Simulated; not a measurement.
# linear Fe chain: one bond drawn out, part 4 of 5

How fast does the current decay across a gap in a linear Fe chain?

DFT RPBE, plane waves, PAW; relaxation of a chain's period (the session's first sound run).

So far, conductance of the junction (G₀): step 4 (transmission between the leads, stretch of the bond -0.2 Å) 2.42; step 5 (stretch of the bond 0.3 Å) 1.21; step 7 (stretch of the bond 0.7 Å) 1.05; step 8 (stretch of the bond 1.2 Å) 0.774.

## 9. The open system, stretch of the bond 1.8 Å

Level of this step: DFT RPBE, plane waves, PAW; transmission of a junction in a chain.

The bond is now opened by 1.8 Å, the other bonds kept.

The cell differs from the one that the last finished run ended in (c 29.113 → 29.713 Å).

input.yaml

```yaml
crystal:
  lattice:
    - [7.5, 0.0, 0.0]
    - [0.0, 7.5, 0.0]
    - [0.0, 0.0, 29.7133894568]
  atoms:
    - { symbol: Fe, position: [0.5, 0.5, 0.0], spin: 3.05 }
    - { symbol: Fe, position: [0.5, 0.5, 0.078285104], spin: 3.05 }
    - { symbol: Fe, position: [0.5, 0.5, 0.156570208], spin: 3.05 }
    - { symbol: Fe, position: [0.5, 0.5, 0.234855312], spin: 3.05 }
    - { symbol: Fe, position: [0.5, 0.5, 0.313140417], spin: 3.05 }
    - { symbol: Fe, position: [0.5, 0.5, 0.391425521], spin: 3.05 }
    - { symbol: Fe, position: [0.5, 0.5, 0.530289375], spin: 3.05 }
    - { symbol: Fe, position: [0.5, 0.5, 0.608574479], spin: 3.05 }
    - { symbol: Fe, position: [0.5, 0.5, 0.686859583], spin: 3.05 }
    - { symbol: Fe, position: [0.5, 0.5, 0.765144688], spin: 3.05 }
    - { symbol: Fe, position: [0.5, 0.5, 0.843429792], spin: 3.05 }
    - { symbol: Fe, position: [0.5, 0.5, 0.921714896], spin: 3.05 }
magnetization:
  spin_polarized: true
kpoints:
  mp_grid: { grid: [1, 1, 5] }
scf:
  occupations: { method: fermi_dirac, width: 0.05 }
hamiltonian:
  xc: rpbe
output:
  transmission:
    e_range: [-2, 2]
    de: 0.035
    kmesh: [1, 1]
    reduced_basis: true
    leads: [[11, 0]]
  dos: { projected: true, e_range: [-4, 3] }
  write_potential: true
  write_density: true
  volumetric_format: npy
  elf: true
```

The run is started by

```console
$ dft run input.yaml --threads 4 --pin off --max-ram 8192MiB --backend cpu --events-out ev --progress --plain --runs-dir out
```

Numbers of over 12 decimals in the logs are rounded to 6 here.

What it wrote:

```text
Engine: dft, aarch64-unknown-linux-gnu
Pseudopotentials: kind: paw
Pseudopotential: Fe, paw, valence charge 16, recommended cutoff 420 eV (normal), Fe.paw
Functional definition: RPBE
  parameter kappa = 0.804
  parameter beta = 0.066725
  exchange = rpbe_x(kappa = kappa, mu = beta*pi^2/3)
  correlation = pbe_c(beta = beta)
Crystal: 12 atoms, lattice volume = 1671.378 Å³
Basis set: ecut = 420 eV, 32675 PW (Γ)
Bands: 138, of which v1, the nominal top of the filled ones, is band 96 counted from 1 (95 counted from 0)
Symmetry: 16 space group operations
Space group: P4/mmm (ITA 123), of the structure as read, at distance tolerance 1.2e-4 Å
Magnetic group: BNS 123.339 (UNI 999), of the structure as read, at distance tolerance 1.2e-4 Å
k-points: 3 of 5
Non-local potential: Fe, projectors of the file, l = 0: 3, l = 1: 2, l = 2: 3, l = 3: 1
PAW form: soft (Blöchl's): semilocal exchange-correlation on the pseudo side does not see the compensation charge
PAW frozen core: Fe, regenerated for the run's functional, and the local potential with it (the file was generated under x = pbe(κ = 0.804, μ = 0.219515), c = pbe(β = 0.066725))
PAW one-centre angular grid: Fe, 590 points (default); XC on 64 Gauss nodes
Initial density: superposition of atomic densities (neutral atoms: chi_scale 0, normalization atom)
Starting moments: Σ|m| = 36.6 μB on 12 of 12 sites
Initial wavefunctions: pseudopotential atomic-orbital guess
Functional: x = rpbe, c = pbe(β = 0.066725)
SCF iter   1: F=—  HF=-53779.619302 eV  |F-HF|=—  |Δ(HF+E_count)|=         —  Δρ=2.97e-2 (↑2.97e-2 ↓1.94e-2)  dr2=2.14e1  dr2_m=6.10e0  M=41.729 μB ∫|m|=41.878 μB  β_m=0.30  ethr=3.10e-3  ⟨swp⟩=7.8  Hψ=3571  notcnv=0  defer=14
Mixer restart at iter 1: flushing history
preconditioner: auto → LDOS  [metal: Δε(μ)=0.005 eV  Ē_g=4.054 eV  σ=0.050 eV  W_gap=0.03  n_scr=204 (ndim 8)  ℏωp=8.9 eV  f_vac=0.673  D(μ)=52.11/eV (n_scr^D=350)]
spin=Collinear: LDOS preconditioning applied to the charge; magnetization (m = ρ↑ − ρ↓) channel mixes plain (no charge-response kernel on spin).
SCF iter   2: F=—  HF=-53782.520215 eV  |F-HF|=—  |Δ(HF+E_count)|=    2.90e0  Δρ=1.67e-2 (↑1.67e-2 ↓1.50e-2)  dr2=6.43e0  dr2_m=2.98e0  M=41.850 μB ∫|m|=42.074 μB  β_m=0.53  ethr=3.10e-3  ⟨swp⟩=3.0  Hψ=1451  notcnv=0  defer=88
SCF iter   3: F=—  HF=-53787.055677 eV  |F-HF|=—  |Δ(HF+E_count)|=    4.54e0  Δρ=3.59e-3 (↑2.54e-3 ↓3.59e-3)  dr2=2.36e-1  dr2_m=9.72e-2  M=41.137 μB ∫|m|=41.585 μB  β_m=0.57  ethr=3.10e-3  ⟨swp⟩=3.0  Hψ=1410  notcnv=0  defer=94
SCF iter   4: F=—  HF=-53787.931664 eV  |F-HF|=—  |Δ(HF+E_count)|=         —  Δρ=4.00e-3 (↑2.06e-3 ↓4.00e-3)  dr2=1.41e-1  dr2_m=7.13e-2  M=41.091 μB ∫|m|=41.617 μB  β_m=1.00  ethr=1.23e-4  ⟨swp⟩=4.8  Hψ=1683  notcnv=0  defer=86  κ⁻¹=9.3e-3(r=2)
SCF iter   5: F=—  HF=-53788.058976 eV  |F-HF|=—  |Δ(HF+E_count)|=   1.27e-1  Δρ=2.67e-3 (↑2.67e-3 ↓9.90e-4)  dr2=1.05e-1  dr2_m=3.08e-2  M=40.650 μB ∫|m|=41.242 μB  β_m=0.57  ethr=2.60e-5  ⟨swp⟩=2.7  Hψ=1590  notcnv=0  defer=86
SCF iter   6: F=—  HF=-53788.035477 eV  |F-HF|=—  |Δ(HF+E_count)|=   2.35e-2  Δρ=9.54e-4 (↑6.24e-4 ↓9.54e-4)  dr2=8.90e-3  dr2_m=7.96e-3  M=40.513 μB ∫|m|=41.110 μB  β_m=0.79  ethr=2.60e-5  ⟨swp⟩=2.0  Hψ=1390  notcnv=0  defer=86
SCF iter   7: F=—  HF=-53788.060905 eV  |F-HF|=—  |Δ(HF+E_count)|=   2.54e-2  Δρ=5.72e-4 (↑3.54e-4 ↓5.72e-4)  dr2=7.44e-3  dr2_m=1.77e-3  M=40.441 μB ∫|m|=41.080 μB  β_m=0.82  ethr=4.64e-6  ⟨swp⟩=2.5  Hψ=1665  notcnv=0  defer=97
SCF iter   8: F=—  HF=-53788.065462 eV  |F-HF|=—  |Δ(HF+E_count)|=         —  Δρ=3.13e-4 (↑2.16e-4 ↓3.13e-4)  dr2=2.12e-3  dr2_m=3.83e-4  M=40.390 μB ∫|m|=41.056 μB  β_m=0.82  ethr=3.88e-6  ⟨swp⟩=2.0  Hψ=1355  notcnv=0  defer=97
Mixer restart at iter 8: flushing history
[...]
SCF 1 converged in 22 iterations: F = -53788.067626 eV  dr2 = 3.48e-8
[...]
transmission: 74 of 444 steps passed
transmission: 111 of 444 steps passed
[...]
transmission: 444 of 444 steps passed
Symmetry: 4 space group operations
[...]
Starting moments: Σ|m| = 36.6 μB on 12 of 12 sites; this step starts from the density that it was given
[...]
spin=Collinear: LDOS preconditioning applied to the charge; magnetization (m = ρ↑ − ρ↓) channel mixes plain (no charge-response kernel on spin).
[...]
SCF 2 converged in 10 iterations: F = -53788.096792 eV  dr2 = 8.21e-9
[...]
spin=Collinear: LDOS preconditioning applied to the charge; magnetization (m = ρ↑ − ρ↓) channel mixes plain (no charge-response kernel on spin).
[...]
SCF 3 converged in 2 iterations: F = -53788.096792 eV  dr2 = 7.74e-9
transmission: 74 of 444 steps passed
transmission: 111 of 444 steps passed
[...]
transmission: 444 of 444 steps passed
[...]
spin=Collinear: LDOS preconditioning applied to the charge; magnetization (m = ρ↑ − ρ↓) channel mixes plain (no charge-response kernel on spin).
[...]
an SCF from an earlier converged SCF that another search, or another magnetic order, replaced, along what its orbitals showed of its open shells (or to have them read), with 12 of the crystal's symmetry operations given up, reached no lower state that the run goes on to. This is no proof of a minimum
Symmetry: 2 space group operations
[...]
spin=Collinear: LDOS preconditioning applied to the charge; magnetization (m = ρ↑ − ρ↓) channel mixes plain (no charge-response kernel on spin).
[...]
spin=Collinear: Resta preconditioning applied to the charge; magnetization (m = ρ↑ − ρ↓) channel mixes plain (no charge-response kernel on spin).
[...]
an SCF along what the orbitals of the run's state read of its open shells (or to have them read: on a GPU, or by another smearing), with 14 of the crystal's symmetry operations given up, reached no lower state that the run goes on to. This is no proof of a minimum
[...]
spin=Collinear: LDOS preconditioning applied to the charge; magnetization (m = ρ↑ − ρ↓) channel mixes plain (no charge-response kernel on spin).
[...]
this SCF's setup event announced max_iter 4: a cap that the engine derives, which gives way to 158 iterations because this look along open shells stands lower than the state that it set out from. From here on the SCF can send more iterations than it announced.
[...]
```

Wall time 29 min (4 threads of Arm Neoverse V1, shared host); peak memory 6.1 GiB.

The run was cut off at the time limit after its SCF cycle had converged; no result of it is taken.

## 10. Transmission, stretch of the bond 2.5 Å

The bond is now opened by 2.5 Å, the other bonds kept.

The cell differs from the one that the last finished run ended in (c 29.113 → 30.413 Å).

input.yaml

```yaml
crystal:
  lattice:
    - [7.5, 0.0, 0.0]
    - [0.0, 7.5, 0.0]
    - [0.0, 0.0, 30.4133894568]
  atoms:
    - { symbol: Fe, position: [0.5, 0.5, 0.0], spin: 3.05 }
    - { symbol: Fe, position: [0.5, 0.5, 0.07648328], spin: 3.05 }
    - { symbol: Fe, position: [0.5, 0.5, 0.15296656], spin: 3.05 }
    - { symbol: Fe, position: [0.5, 0.5, 0.229449841], spin: 3.05 }
    - { symbol: Fe, position: [0.5, 0.5, 0.305933121], spin: 3.05 }
    - { symbol: Fe, position: [0.5, 0.5, 0.382416401], spin: 3.05 }
    - { symbol: Fe, position: [0.5, 0.5, 0.541100319], spin: 3.05 }
    - { symbol: Fe, position: [0.5, 0.5, 0.617583599], spin: 3.05 }
    - { symbol: Fe, position: [0.5, 0.5, 0.694066879], spin: 3.05 }
    - { symbol: Fe, position: [0.5, 0.5, 0.770550159], spin: 3.05 }
    - { symbol: Fe, position: [0.5, 0.5, 0.84703344], spin: 3.05 }
    - { symbol: Fe, position: [0.5, 0.5, 0.92351672], spin: 3.05 }
magnetization:
  spin_polarized: true
kpoints:
  mp_grid: { grid: [1, 1, 4] }
scf:
  occupations: { method: fermi_dirac, width: 0.05 }
hamiltonian:
  xc: rpbe
output:
  transmission:
    e_range: [-2, 2]
    de: 0.035
    kmesh: [1, 1]
    reduced_basis: true
    leads: [[11, 0]]
  dos: { projected: true, e_range: [-4, 3] }
  write_potential: true
  write_density: true
  volumetric_format: npy
```

What it wrote:

```text
Engine: dft, aarch64-unknown-linux-gnu
Pseudopotentials: kind: paw
Pseudopotential: Fe, paw, valence charge 16, recommended cutoff 420 eV (normal), Fe.paw
Functional definition: RPBE
  parameter kappa = 0.804
  parameter beta = 0.066725
  exchange = rpbe_x(kappa = kappa, mu = beta*pi^2/3)
  correlation = pbe_c(beta = beta)
Crystal: 12 atoms, lattice volume = 1710.753 Å³
Basis set: ecut = 420 eV, 33461 PW (Γ)
Bands: 138, of which v1, the nominal top of the filled ones, is band 96 counted from 1 (95 counted from 0)
Symmetry: 16 space group operations
Space group: P4/mmm (ITA 123), of the structure as read, at distance tolerance 1.2e-4 Å
Magnetic group: BNS 123.339 (UNI 999), of the structure as read, at distance tolerance 1.2e-4 Å
k-points: 3 of 4
Non-local potential: Fe, projectors of the file, l = 0: 3, l = 1: 2, l = 2: 3, l = 3: 1
PAW form: soft (Blöchl's): semilocal exchange-correlation on the pseudo side does not see the compensation charge
PAW frozen core: Fe, regenerated for the run's functional, and the local potential with it (the file was generated under x = pbe(κ = 0.804, μ = 0.219515), c = pbe(β = 0.066725))
PAW one-centre angular grid: Fe, 590 points (default); XC on 64 Gauss nodes
Initial density: superposition of atomic densities (neutral atoms: chi_scale 0, normalization atom)
Starting moments: Σ|m| = 36.6 μB on 12 of 12 sites
Initial wavefunctions: pseudopotential atomic-orbital guess
Functional: x = rpbe, c = pbe(β = 0.066725)
SCF iter   1: F=—  HF=-53779.639786 eV  |F-HF|=—  |Δ(HF+E_count)|=         —  Δρ=2.94e-2 (↑2.94e-2 ↓1.93e-2)  dr2=2.19e1  dr2_m=6.12e0  M=41.750 μB ∫|m|=41.898 μB  β_m=0.30  ethr=3.10e-3  ⟨swp⟩=8.5  Hψ=3769  notcnv=0  defer=7
Mixer restart at iter 1: flushing history
preconditioner: auto → none  [metal: Δε(μ)=0.010 eV  Ē_g=4.049 eV  σ=0.050 eV  W_gap=0.05  n_scr=206 (ndim 8)  ℏωp=8.8 eV  f_vac=0.677  D(μ)=52.70/eV (n_scr^D=354)  sad-step TF]
SCF iter   2: F=—  HF=-53784.352501 eV  |F-HF|=—  |Δ(HF+E_count)|=    4.71e0  Δρ=1.65e-2 (↑1.46e-2 ↓1.65e-2)  dr2=8.62e0  dr2_m=2.77e0  M=41.785 μB ∫|m|=42.000 μB  β_m=0.49  ethr=3.10e-3  ⟨swp⟩=3.0  Hψ=1466  notcnv=0  defer=93
SCF iter   3: F=—  HF=-53787.732167 eV  |F-HF|=—  |Δ(HF+E_count)|=    3.38e0  Δρ=1.23e-2 (↑6.61e-3 ↓1.23e-2)  dr2=2.69e1  dr2_m=7.02e-1  M=40.874 μB ∫|m|=41.373 μB  β_m=0.43  ethr=3.10e-3  ⟨swp⟩=3.2  Hψ=1372  notcnv=0  defer=106
SCF iter   4: F=—  HF=-53796.904281 eV  |F-HF|=—  |Δ(HF+E_count)|=    9.17e0  Δρ=4.91e-2 (↑7.69e-3 ↓4.91e-2)  dr2=5.74e2  dr2_m=8.06e0  M=39.950 μB ∫|m|=40.769 μB  β_m=0.24  ethr=3.10e-3  ⟨swp⟩=4.5  Hψ=1337  notcnv=0  defer=93  recentre
SCF iter   5: F=—  HF=-53787.735329 eV  |F-HF|=—  |Δ(HF+E_count)|=    9.17e0  Δρ=6.24e-3 (↑2.34e-3 ↓6.24e-3)  dr2=3.23e0  dr2_m=1.59e-1  M=40.751 μB ∫|m|=41.249 μB  β_m=0.20  ethr=3.10e-3  ⟨swp⟩=3.3  Hψ=1403  notcnv=0  defer=92
SCF iter   6: F=—  HF=-53787.712878 eV  |F-HF|=—  |Δ(HF+E_count)|=   2.25e-2  Δρ=3.79e-3 (↑2.09e-3 ↓3.79e-3)  dr2=5.74e-1  dr2_m=8.30e-2  M=40.708 μB ∫|m|=41.223 μB  β_m=0.21  ethr=1.68e-3  ⟨swp⟩=2.5  Hψ=1034  notcnv=0  defer=97
SCF iter   7: F=—  HF=-53787.818787 eV  |F-HF|=—  |Δ(HF+E_count)|=   1.06e-1  Δρ=2.78e-3 (↑1.70e-3 ↓2.78e-3)  dr2=1.11e-1  dr2_m=5.64e-2  M=40.528 μB ∫|m|=41.111 μB  β_m=0.27  ethr=2.99e-4  ⟨swp⟩=2.8  Hψ=1330  notcnv=0  defer=103
SCF iter   8: F=—  HF=-53787.885570 eV  |F-HF|=—  |Δ(HF+E_count)|=   6.68e-2  Δρ=2.36e-3 (↑9.71e-4 ↓2.36e-3)  dr2=8.59e-2  dr2_m=2.65e-2  M=40.502 μB ∫|m|=41.131 μB  β_m=0.28  ethr=5.78e-5  ⟨swp⟩=2.0  Hψ=1254  notcnv=0  defer=103
SCF iter   9: F=—  HF=-53787.925142 eV  |F-HF|=—  |Δ(HF+E_count)|=   3.96e-2  Δρ=1.98e-3 (↑6.47e-4 ↓1.98e-3)  dr2=1.04e-1  dr2_m=1.35e-2  M=40.452 μB ∫|m|=41.126 μB  β_m=0.25  ethr=4.48e-5  ⟨swp⟩=2.3  Hψ=1267  notcnv=0  defer=103
[...]
SCF 1 converged in 44 iterations: F = -53787.981730 eV  dr2 = 2.93e-8
[...]
transmission: 76 of 456 steps passed
transmission: 114 of 456 steps passed
[...]
transmission: 456 of 456 steps passed
Symmetry: 4 space group operations
[...]
Starting moments: Σ|m| = 36.6 μB on 12 of 12 sites; this step starts from the density that it was given
[...]
SCF 2 converged in 11 iterations: F = -53788.011367 eV  dr2 = 1.03e-9
[...]
SCF 3 converged in 3 iterations: F = -53788.011367 eV  dr2 = 1.69e-8
transmission: 76 of 456 steps passed
transmission: 114 of 456 steps passed
[...]
transmission: 456 of 456 steps passed
[...]
```

Elapsed: 19 min, on 4 threads; peak memory 6 GiB.

The run was cut off at its time limit.

## 11. Transmission, stretch of the bond 3.3 Å

The bond is now opened by 3.3 Å, the other bonds kept.

The cell differs from the one that the last finished run ended in (c 29.113 → 31.213 Å).

input.yaml, the sections that differ from step 10:

```yaml
crystal:
  lattice:
    - [7.5, 0.0, 0.0]
    - [0.0, 7.5, 0.0]
    - [0.0, 0.0, 31.2133894568]
  atoms:
    - { symbol: Fe, position: [0.5, 0.5, 0.0], spin: 3.05 }
    - { symbol: Fe, position: [0.5, 0.5, 0.074523012], spin: 3.05 }
    - { symbol: Fe, position: [0.5, 0.5, 0.149046023], spin: 3.05 }
    - { symbol: Fe, position: [0.5, 0.5, 0.223569035], spin: 3.05 }
    - { symbol: Fe, position: [0.5, 0.5, 0.298092047], spin: 3.05 }
    - { symbol: Fe, position: [0.5, 0.5, 0.372615059], spin: 3.05 }
    - { symbol: Fe, position: [0.5, 0.5, 0.55286193], spin: 3.05 }
    - { symbol: Fe, position: [0.5, 0.5, 0.627384941], spin: 3.05 }
    - { symbol: Fe, position: [0.5, 0.5, 0.701907953], spin: 3.05 }
    - { symbol: Fe, position: [0.5, 0.5, 0.776430965], spin: 3.05 }
    - { symbol: Fe, position: [0.5, 0.5, 0.850953977], spin: 3.05 }
    - { symbol: Fe, position: [0.5, 0.5, 0.925476988], spin: 3.05 }
# magnetization, kpoints, scf, hamiltonian, output: as in step 10
```

What it wrote:

```text
Engine: dft, aarch64-unknown-linux-gnu
Pseudopotentials: kind: paw
Pseudopotential: Fe, paw, valence charge 16, recommended cutoff 420 eV (normal), Fe.paw
Functional definition: RPBE
  parameter kappa = 0.804
  parameter beta = 0.066725
  exchange = rpbe_x(kappa = kappa, mu = beta*pi^2/3)
  correlation = pbe_c(beta = beta)
Crystal: 12 atoms, lattice volume = 1755.753 Å³
Basis set: ecut = 420 eV, 34361 PW (Γ)
Bands: 138, of which v1, the nominal top of the filled ones, is band 96 counted from 1 (95 counted from 0)
Symmetry: 16 space group operations
Space group: P4/mmm (ITA 123), of the structure as read, at distance tolerance 1.2e-4 Å
Magnetic group: BNS 123.339 (UNI 999), of the structure as read, at distance tolerance 1.2e-4 Å
k-points: 3 of 4
Non-local potential: Fe, projectors of the file, l = 0: 3, l = 1: 2, l = 2: 3, l = 3: 1
PAW form: soft (Blöchl's): semilocal exchange-correlation on the pseudo side does not see the compensation charge
PAW frozen core: Fe, regenerated for the run's functional, and the local potential with it (the file was generated under x = pbe(κ = 0.804, μ = 0.219515), c = pbe(β = 0.066725))
PAW one-centre angular grid: Fe, 590 points (default); XC on 64 Gauss nodes
Initial density: superposition of atomic densities (neutral atoms: chi_scale 0, normalization atom)
Starting moments: Σ|m| = 36.6 μB on 12 of 12 sites
Initial wavefunctions: pseudopotential atomic-orbital guess
Functional: x = rpbe, c = pbe(β = 0.066725)
SCF iter   1: F=—  HF=-53779.639689 eV  |F-HF|=—  |Δ(HF+E_count)|=         —  Δρ=2.90e-2 (↑2.90e-2 ↓1.90e-2)  dr2=2.20e1  dr2_m=6.13e0  M=41.756 μB ∫|m|=41.906 μB  β_m=0.30  ethr=3.10e-3  ⟨swp⟩=8.7  Hψ=3744  notcnv=0  defer=5
Mixer restart at iter 1: flushing history
preconditioner: auto → none  [metal: Δε(μ)=0.010 eV  Ē_g=4.045 eV  σ=0.050 eV  W_gap=0.05  n_scr=206 (ndim 8)  ℏωp=8.7 eV  f_vac=0.684  D(μ)=53.04/eV (n_scr^D=362)  sad-step TF]
SCF iter   2: F=—  HF=-53784.351305 eV  |F-HF|=—  |Δ(HF+E_count)|=    4.71e0  Δρ=1.63e-2 (↑1.44e-2 ↓1.63e-2)  dr2=8.72e0  dr2_m=2.78e0  M=41.800 μB ∫|m|=42.017 μB  β_m=0.49  ethr=3.10e-3  ⟨swp⟩=3.0  Hψ=1528  notcnv=0  defer=93
SCF iter   3: F=—  HF=-53787.722872 eV  |F-HF|=—  |Δ(HF+E_count)|=    3.37e0  Δρ=1.26e-2 (↑6.54e-3 ↓1.26e-2)  dr2=2.93e1  dr2_m=7.52e-1  M=40.869 μB ∫|m|=41.395 μB  β_m=0.42  ethr=3.10e-3  ⟨swp⟩=3.5  Hψ=1376  notcnv=0  defer=106  recentre
SCF iter   4: F=—  HF=-53794.338427 eV  |F-HF|=—  |Δ(HF+E_count)|=    6.62e0  Δρ=4.37e-2 (↑5.74e-3 ↓4.37e-2)  dr2=3.99e2  dr2_m=6.82e0  M=39.694 μB ∫|m|=40.881 μB  β_m=0.24  ethr=3.10e-3  ⟨swp⟩=4.0  Hψ=1309  notcnv=0  defer=84
[...]
SCF 1 converged in 40 iterations: F = -53787.956548 eV  dr2 = 8.01e-8
[...]
transmission: 78 of 468 steps passed
transmission: 117 of 468 steps passed
[...]
transmission: 468 of 468 steps passed
Symmetry: 4 space group operations
[...]
Starting moments: Σ|m| = 36.6 μB on 12 of 12 sites; this step starts from the density that it was given
[...]
WARN: a lower state was seen and not reached: an SCF along what the orbitals of the run's state read of its open shells (or to have them read: on a GPU, or by another smearing), with 12 of the crystal's symmetry operations given up, led past a point 0.0299 eV below the state on which the run stood, and reached no state there
WARN: The output density's exchange-correlation potential varies sharply where the density is thin. Do not read a vacuum level from v_tot or v_xc, or from such a field of the output density. On a cell that repeats whose density bears no net charge and no dipole along the vacuum's axis use v_es (v_loc + v_h of the components); under efield.dipole_correction with no amplitude use v_es + v_field, which holds any externa [...]
SCF converged after 40 iterations
Magnetization: 40.1558 μB (116.0779 up, 75.9221 down)
Absolute magnetization: 41.0387 μB (∫|ρ↑−ρ↓|, with the PAW one-centre terms)
Spin contamination: 0.3810 ħ² per cell (⟨S²⟩ above its minimum at these occupations)
Per-site moments (μB) at R_I (Å): [(3.020617, 0.959523), (2.984984, 0.959523), (3.033391, 0.959523), (2.984556, 0.959523), (2.998461, 0.959523), (3.122504, 0.959523), (3.122504, 0.959523), (2.998461, 0.959523), (2.984556, 0.959523), (3.033391, 0.959523), (2.984984, 0.959523), (3.020617, 0.959523)]
Free energy (F): -53787.956548 eV
Harris-Foulkes:  -53787.956548 eV  (|F-HF|=7.56e-8)
Internal energy: -53787.733241 eV  (E = F + TS)
E sigma→0 (E₀):  -53787.844894 eV
Entropy (-TS):   -0.223307 eV (-18.609 meV/atom)
Fermi energy:    -1.857294 eV
--- Per-component energies (eV) ---
  E_band       = -6487.395484
  E_kinetic    = 4137.150022
  E_local      = -70553.581452  (includes V_loc(G=0)·N_el)
  E_nonlocal   = 2752.828236
  E_hartree    = 31326.970864
  E_xc         = -1354.397937
  E_vxc        = -1731.958128  (∫ρ·V_xc dr)
  E_paw        = -16548.888636  (= ΣΔE_a)
  E_vpaw       = -3745.801968  (= ΣTr[D̂ρ^β])
  E_aug_tail   = 0.010094  (compensation charges beyond the density's cutoff)
  E_ewald      = -3547.247004
  E_core_change = -0.577427  (= ΣΔE_core)
  E_smearing   = -0.223307  (= −TS)
  E_closure    = 0.000000  (closes the sum)
  Σ components = -53787.956548   (vs F -53787.956548, Δ=0.00e0)
--- Band table (eV; the first three rows and the last of 6) ---
  k-point 0 ↑: bands = [... 92 lower, -4.3926, -4.2327, -4.2327, -4.2209, -4.1182, -4.0572, -4.0572, -3.9771, ... 38 higher]
  k-point 1 ↑: bands = [... 92 lower, -4.3938, -4.2317, -4.2317, -4.2178, -4.1211, -4.0581, -4.0581, -3.9802, ... 38 higher]
  k-point 2 ↑: bands = [... 92 lower, -4.3948, -4.2308, -4.2308, -4.2145, -4.1242, -4.0591, -4.0591, -3.9829, ... 38 higher]
  k-point 2 ↓: bands = [... 92 lower, -1.3368, -1.2822, -1.2701, -1.2579, -1.2579, -1.2548, -1.1545, -1.0928, ... 38 higher]
```

Wall time 9.8 min (4 threads); peak memory 6.1 GiB.

The run was cut off at the time limit after its SCF cycle had converged; no result of it is taken.

(Part 4 of 5 ends here.)

[Logs are printed without paths, hosts, clocks, repeated set-up lines and the standing remarks that a program may print on its own settings, such as how far it seeks lower states.]

[Hosts, paths, dates, database ids (printed as entryN), source tags and the programs' standing remarks are cut or masked in the printed files.]
